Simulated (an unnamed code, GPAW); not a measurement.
# 1T-MnI2 bilayer, AA in an electric field, part 2 of 3

Wanted: the out-of-plane polarisability of 1T-MnI2 bilayer, AA.

GPAW 26.7.0 and the unnamed code; unnamed-code plane waves; layer without images along its normal, relaxation of atoms and in-plane cell, with D3(BJ) dispersion (the session's first sound run).

So far. Step 2 (Relaxation): The relaxation lowered the energy of the cell by 0.958 eV.

## Step 3: Plane waves, PBE

With the geometry fixed, the planar mean of the potential gives the vacuum level on each side.

This step: GPAW, PAW setups; slab in vacuum (GPAW 26.7.0).

The cell differs from the one that the last finished run ended in (c 43.414 → 26.050 Å).

The input, run.py:

```python
import json
import numpy as np
from ase import Atoms
from gpaw import GPAW, PW

slab = Atoms(
    ['I', 'Mn', 'I', 'I', 'Mn', 'I'],
    positions=[
        [2.03756, 1.17638, 8.00000],
        [0.00000, 0.00000, 9.66533],
        [0.00000, 2.35277, 11.32509],
        [2.03756, 1.17638, 14.72515],
        [-0.00000, -0.00000, 16.38492],
        [0.00000, 2.35277, 18.05025]],
    cell=[[4.07511, -0.0, -0.0], [-2.03756, 3.52915, -0.0], [-0.0, -0.0, 26.0502]],
    pbc=[True, True, False],
    magmoms=[0.0, 4.0, 0.0, 0.0, -4.0, 0.0])

slab.calc = GPAW(mode=PW(400), xc='PBE', kpts={'size': (9, 9, 1), 'gamma': True},
                 occupations={'name': 'fermi-dirac', 'width': 0.05}, nbands='140%',
                 convergence={'density': 1e-05}, maxiter=200,
                 poissonsolver={'dipolelayer': 'xy'},
                 symmetry={'tolerance': 1e-3}, txt='slab.txt')
result = {}
energy = slab.get_potential_energy()
fermi = slab.calc.get_fermi_level()
v = slab.calc.get_electrostatic_potential().mean((0, 1)) - fermi
n = slab.calc.get_pseudo_density().mean((0, 1))
L = slab.cell[2, 2]
z = np.arange(len(v)) * L / len(v)
low, high = slab.positions[:, 2].min(), slab.positions[:, 2].max()
below, above = np.interp([low - 5.8, high + 5.8], z, v)
slopes = [np.interp(x, z, np.gradient(v, z)) for x in (low - 5.8, high + 5.8)]
eps = np.array([[slab.calc.get_eigenvalues(k, s) for k in range(len(slab.calc.get_ibz_k_points()))]
                for s in range(slab.calc.get_number_of_spins())]) - fermi
top, bottom = eps[eps < 0].max(), eps[eps > 0].min()
dipole = slab.get_dipole_moment()[2]
print(f'energy {energy:.4f} eV, Fermi level {fermi:.4f} eV, dipole {dipole:.5f} e A')
print(f'potential 5.8 A off the faces, from the Fermi level: lower {below:.4f} eV, upper {above:.4f} eV')
print(f'slope of the potential there: lower {slopes[0]:.5f}, upper {slopes[1]:.5f} eV/A')
print(f'nearest levels on the mesh: {top:.4f} and {bottom:.4f} eV')
print('magnetic moment', round(slab.get_magnetic_moment(), 3))
result.update(energy=energy, fermi=fermi, dipole=dipole, below=below, above=above, slopes=slopes, edges=[top, bottom],
              z=z.tolist(), v=v.tolist(), n=n.tolist(), positions=slab.positions.tolist(),
              forces=slab.get_forces(apply_constraint=False).tolist(), moments=slab.get_magnetic_moments().tolist())
json.dump(result, open('result.json', 'w'))
```

Launch:

```bash
$ OMP_NUM_THREADS=1 OPENBLAS_NUM_THREADS=1 python run.py
```

Log:

```text
energy -27.7777 eV, Fermi level 0.0952 eV, dipole 0.00039 e A
potential 5.8 A off the faces, from the Fermi level: lower 4.7878 eV, upper 4.7877 eV
slope of the potential there: lower -0.00006, upper 0.00006 eV/A
nearest levels on the mesh: -0.4907 and 0.5228 eV
magnetic moment -0.0
```

This step gave:

- dipole along the normal: 3.95e-4 e·Å
- levels nearest the Fermi level on the mesh: -0.4907, 0.5228 eV from the Fermi level
- upper work function: 4.788 eV
- lower work function: 4.788 eV
- site moments: 0.08581, 4.251, 0.08383, -0.08383, -4.251, -0.08581 μB
- upper ionisation energy: 5.278 eV
- sum of the site moments: 0 μB

The electrostatic potential energy of an electron (without an applied field's), less the Fermi level, planar mean oscillates, so the rows of the table below give means over windows of 1 Å about each position, cut where the curve ends. Its maxima inside the range that stand out by 2 % of the span (Å: eV): 9.0: -2.67, 10.4: -2.77, 13.0: 4.04, 15.6: -2.77, 17.1: -2.67. Its minima: 8.0: -15.5, 9.7: -7.20, 11.4: -15.5, 14.7: -15.5, 16.4: -7.20, 18.0: -15.5.

Electrostatic potential energy of an electron (without an applied field's), less the Fermi level, planar mean against z; means over each step:

z (Å), electrostatic potential energy of an electron (without an applied field's), less the Fermi level, planar mean (eV) and a bar from the least value:
```
        0        4.8 ##############################
        1        4.8 ##############################
        2        4.8 ##############################
        3        4.8 ##############################
        4        4.8 ##############################
        5        4.8 ##############################
        6        4.6 ##############################
        7        1.0 #######################
        8      -11.9 
        9       -4.3 ##############
       10       -5.0 ############
       11      -10.3 ###
       12       -3.5 ###############
       13        3.7 ############################
       14       -2.7 #################
       15      -10.8 ##
       16       -4.9 #############
       17       -4.3 ##############
       18      -11.9 
       19        0.4 ######################
       20        4.5 ##############################
       21        4.8 ##############################
       22        4.8 ##############################
       23        4.8 ##############################
       24        4.8 ##############################
       25        4.8 ##############################
```

Pseudo valence density, planar mean against z:

z (Å), pseudo valence density, planar mean (e/Å³) and a bar:
```
      4.5       0.00 
      5.0       0.00 
      5.5       0.00 
      6.0       0.01 
      6.5       0.03 #
      7.0       0.12 ###
      7.5       0.27 #######
      8.0       0.15 ####
      8.5       0.30 ########
      9.0       0.31 ########
      9.5       1.06 ###########################
     10.0       0.71 ##################
     10.5       0.28 #######
     11.0       0.26 #######
     11.5       0.17 #####
     12.0       0.23 ######
     12.5       0.08 ##
     13.0       0.04 #
     13.5       0.07 ##
     14.0       0.22 ######
     14.5       0.20 #####
     15.0       0.24 ######
     15.5       0.29 #######
     16.0       0.63 ################
     16.5       1.16 ##############################
     17.0       0.34 #########
     17.5       0.31 ########
     18.0       0.16 ####
     18.5       0.26 #######
     19.0       0.14 ####
     19.5       0.04 #
     20.0       0.01 
     20.5       0.00 
     21.0       0.00 
     21.5       0.00
```

Site moment by atom:

```csv
atom,site moment (μB)
I1,0.09
Mn2,4.25
I3,0.08
I4,-0.08
Mn5,-4.25
I6,-0.09
```

Force by atom:

```csv
atom,x (eV/Å),y (eV/Å),z (eV/Å),size
I1,0.000,0.000,-0.120,0.120
Mn2,0.000,0.000,-0.037,0.037
I3,0.000,0.000,0.003,0.003
I4,0.000,0.000,-0.003,0.003
Mn5,0.000,0.000,0.037,0.037
I6,0.000,0.000,0.120,0.120
```

The layer is gapped, so the Fermi level lies somewhere inside the gap, set by smearing and numerics, and these work functions are no property of the material; the band edges below the vacuum level are. The potential is flat to 5.5e-5 eV/Å where it is read, so the vacuum is wide enough. The geometry is the other program's minimum (found with a dispersion term); here the largest force on a free atom is 0.12 eV/Å.

## Step 4: In a field

A uniform field along the normal polarises the slab; the atoms stay fixed, so this is the electronic response alone.

Edit run.py of step 3 so:

```diff
@@ -4,2 +4,3 @@
 from gpaw import GPAW, PW
+from gpaw.external import ConstantElectricField
 
@@ -22,2 +23,3 @@
                  poissonsolver={'dipolelayer': 'xy'},
+                 external=ConstantElectricField(-0.2, [0, 0, 1]),
                  symmetry={'tolerance': 1e-3}, txt='slab.txt')
```

Log:

```text
energy -27.7948 eV, Fermi level 0.0953 eV, dipole -0.17225 e A
potential 5.8 A off the faces, from the Fermi level: lower 3.7051 eV, upper 5.8733 eV
slope of the potential there: lower -0.00013, upper -0.00000 eV/A
nearest levels on the mesh: -0.3604 and 0.3923 eV
magnetic moment -0.0
```

Numbers from this step:

```
dipole along the normal                                         : -0.1722 e·Å
levels nearest the Fermi level on the mesh                      : -0.3604, 0.3923 eV from the Fermi level
site moments                                                    : 0.08723, 4.251, 0.08204, -0.08553, -4.250, -0.08432 μB
potential below the slab, the applied field's own ramp left out : 3.705 eV from the Fermi level
potential above the slab, the applied field's own ramp left out : 5.873 eV from the Fermi level
```

Table of electrostatic potential energy of an electron (without an applied field's), less the Fermi level, planar mean by z:

z (Å), electrostatic potential energy of an electron (without an applied field's), less the Fermi level, planar mean (eV) and a bar from the least value:
```
      0.0        4.8 #############################
      0.5        3.7 ###########################
      1.0        3.7 ###########################
      1.5        3.7 ###########################
      2.0        3.7 ###########################
      2.5        3.7 ###########################
      3.0        3.7 ###########################
      3.5        3.7 ###########################
      4.0        3.7 ###########################
      4.5        3.7 ###########################
      5.0        3.7 ###########################
      5.5        3.7 ###########################
      6.0        3.6 ###########################
      6.5        3.1 ##########################
      7.0        0.9 #######################
      7.5       -6.8 #############
      8.0      -16.3 
      8.5       -8.0 ###########
      9.0       -3.4 #################
      9.5       -7.1 ############
     10.0       -5.6 ##############
     10.5       -3.5 #################
     11.0      -11.5 #######
     11.5      -13.9 ###
     12.0       -2.4 ###################
     12.5        2.9 ##########################
     13.0        4.0 ############################
     13.5        3.2 ##########################
     14.0       -1.3 ####################
     14.5      -12.6 #####
     15.0      -12.0 ######
     15.5       -3.0 ##################
     16.0       -4.2 ################
     16.5       -6.3 ##############
     17.0       -2.3 ###################
     17.5       -5.6 ###############
     18.0      -14.5 ##
     18.5       -6.2 ##############
     19.0        2.5 #########################
     19.5        5.1 #############################
     20.0        5.7 ##############################
     20.5        5.8 ##############################
     21.0        5.9 ##############################
     21.5        5.9 ##############################
     22.0        5.9 ##############################
     22.5        5.9 ##############################
     23.0        5.9 ##############################
     23.5        5.9 ##############################
     24.0        5.9 ##############################
     24.5        5.9 ##############################
     25.0        5.9 ##############################
     25.5        5.9 ##############################
```

Force by atom:

```csv
atom,x (eV/Å),y (eV/Å),z (eV/Å),size
I1,0.000,0.000,-0.091,0.091
Mn2,0.000,0.000,-0.095,0.095
I3,0.000,0.000,0.032,0.032
I4,0.000,0.000,0.024,0.024
Mn5,0.000,0.000,-0.021,0.021
I6,0.000,0.000,0.152,0.152
```

The dipole is now -0.172 e Å, against 3.9e-4 in the run without a field.

## Step 5: In a field

Edit run.py of step 4 so:

```diff
@@ -23,3 +23,3 @@
                  poissonsolver={'dipolelayer': 'xy'},
-                 external=ConstantElectricField(-0.2, [0, 0, 1]),
+                 external=ConstantElectricField(-0.1, [0, 0, 1]),
                  symmetry={'tolerance': 1e-3}, txt='slab.txt')
```

Log:

```text
energy -27.7819 eV, Fermi level 0.0955 eV, dipole -0.08608 e A
potential 5.8 A off the faces, from the Fermi level: lower 4.2461 eV, upper 5.3297 eV
slope of the potential there: lower -0.00009, upper 0.00003 eV/A
nearest levels on the mesh: -0.4255 and 0.4574 eV
magnetic moment -0.0
```

This step gave:

* dipole along the normal: -0.08608 e·Å
* levels nearest the Fermi level on the mesh: -0.4255, 0.4574 eV from the Fermi level
* site moments: 0.08652, 4.251, 0.08295, -0.08469, -4.250, -0.08507 μB
* potential below the slab, the applied field's own ramp left out: 4.246 eV from the Fermi level
* potential above the slab, the applied field's own ramp left out: 5.330 eV from the Fermi level

Electrostatic potential energy of an electron (without an applied field's), less the Fermi level, planar mean against z:

z (Å), electrostatic potential energy of an electron (without an applied field's), less the Fermi level, planar mean (eV) and a bar from the least value:
```
      0.0        4.8 #############################
      0.5        4.2 ############################
      1.0        4.2 ############################
      1.5        4.2 ############################
      2.0        4.2 ############################
      2.5        4.2 ############################
      3.0        4.2 ############################
      3.5        4.2 ############################
      4.0        4.2 ############################
      4.5        4.2 ############################
      5.0        4.2 ############################
      5.5        4.2 ############################
      6.0        4.1 ############################
      6.5        3.6 ############################
      7.0        1.4 ########################
      7.5       -6.4 #############
      8.0      -15.9 
      8.5       -7.7 ############
      9.0       -3.1 ##################
      9.5       -6.9 #############
     10.0       -5.4 ###############
     10.5       -3.3 ##################
     11.0      -11.3 ######
     11.5      -13.8 ###
     12.0       -2.3 ###################
     12.5        2.9 ###########################
     13.0        4.0 ############################
     13.5        3.2 ###########################
     14.0       -1.4 #####################
     14.5      -12.7 #####
     15.0      -12.1 #####
     15.5       -3.2 ##################
     16.0       -4.4 ################
     16.5       -6.6 #############
     17.0       -2.6 ###################
     17.5       -5.9 ##############
     18.0      -14.9 #
     18.5       -6.7 #############
     19.0        2.0 #########################
     19.5        4.5 #############################
     20.0        5.1 ##############################
     20.5        5.3 ##############################
     21.0        5.3 ##############################
     21.5        5.3 ##############################
     22.0        5.3 ##############################
     22.5        5.3 ##############################
     23.0        5.3 ##############################
     23.5        5.3 ##############################
     24.0        5.3 ##############################
     24.5        5.3 ##############################
     25.0        5.3 ##############################
     25.5        5.3 ##############################
```

Force by atom:

```csv
atom,x (eV/Å),y (eV/Å),z (eV/Å),size
I1,0.000,0.000,-0.106,0.106
Mn2,0.000,0.000,-0.066,0.066
I3,0.000,0.000,0.018,0.018
I4,0.000,0.000,0.011,0.011
Mn5,0.000,0.000,0.007,0.007
I6,0.000,0.000,0.136,0.136
```

The dipole is now -0.0861 e Å, against 3.9e-4 in the run without a field.

## Step 6: Field on

Edit run.py of step 5 so:

```diff
@@ -23,3 +23,3 @@
                  poissonsolver={'dipolelayer': 'xy'},
-                 external=ConstantElectricField(-0.1, [0, 0, 1]),
+                 external=ConstantElectricField(-0.05, [0, 0, 1]),
                  symmetry={'tolerance': 1e-3}, txt='slab.txt')
```

Log:

```text
energy -27.7786 eV, Fermi level 0.0954 eV, dipole -0.04303 e A
potential 5.8 A off the faces, from the Fermi level: lower 4.5169 eV, upper 5.0586 eV
slope of the potential there: lower -0.00008, upper 0.00004 eV/A
nearest levels on the mesh: -0.4581 and 0.4901 eV
magnetic moment 0.0
```

The electrostatic potential energy of an electron (without an applied field's), less the Fermi level, planar mean oscillates, so the rows of the table below give means over windows of 1 Å about each position, cut where the curve ends. Its maxima inside the range that stand out by 2 % of the span (Å: eV): 9.0: -2.84, 10.4: -2.88, 13.0: 4.04, 15.6: -2.67, 17.1: -2.51. Its minima: 8.0: -15.8, 9.7: -7.34, 11.4: -15.6, 14.7: -15.4, 16.4: -7.07, 18.0: -15.3.

The electrostatic potential energy of an electron (without an applied field's), less the Fermi level, planar mean by z; means over each step:

```csv
z (Å),"electrostatic potential energy of an electron (without an applied field's), less the Fermi level, planar mean (eV)"
0,4.62
1,4.52
2,4.52
3,4.52
4,4.52
5,4.51
6,4.31
7,0.737
8,-12.1
9,-4.45
10,-5.15
11,-10.4
12,-3.56
13,3.73
14,-2.67
15,-10.7
16,-4.74
17,-4.10
18,-11.7
19,0.669
20,4.81
21,5.04
22,5.06
23,5.06
24,5.06
25,5.06
```

## Step 7: Field on

Edit run.py of step 6 so:

```diff
@@ -23,3 +23,3 @@
                  poissonsolver={'dipolelayer': 'xy'},
-                 external=ConstantElectricField(-0.05, [0, 0, 1]),
+                 external=ConstantElectricField(0.05, [0, 0, 1]),
                  symmetry={'tolerance': 1e-3}, txt='slab.txt')
```

Log:

```text
energy -27.7786 eV, Fermi level 0.0954 eV, dipole 0.04304 e A
potential 5.8 A off the faces, from the Fermi level: lower 5.0586 eV, upper 4.5168 eV
slope of the potential there: lower -0.00004, upper 0.00008 eV/A
nearest levels on the mesh: -0.4581 and 0.4901 eV
magnetic moment -0.0
```

## Step 8: Field on

Edit run.py of step 7 so:

```diff
@@ -23,3 +23,3 @@
                  poissonsolver={'dipolelayer': 'xy'},
-                 external=ConstantElectricField(0.05, [0, 0, 1]),
+                 external=ConstantElectricField(0.1, [0, 0, 1]),
                  symmetry={'tolerance': 1e-3}, txt='slab.txt')
```

Log:

```text
energy -27.7819 eV, Fermi level 0.0955 eV, dipole 0.08608 e A
potential 5.8 A off the faces, from the Fermi level: lower 5.3297 eV, upper 4.2461 eV
slope of the potential there: lower -0.00003, upper 0.00009 eV/A
nearest levels on the mesh: -0.4255 and 0.4574 eV
magnetic moment 0.0
```

The dipole is now 0.0861 e Å, against 3.9e-4 in the run without a field.

(Continued in part 3 of 3.)

[Logs are printed without paths, hosts, clocks, repeated set-up lines and the standing remarks that a program may print on its own settings, such as how far it seeks lower states.]

[Hosts, paths, dates, database ids (printed as entryN), source tags and the programs' standing remarks are cut or masked in the printed files.]
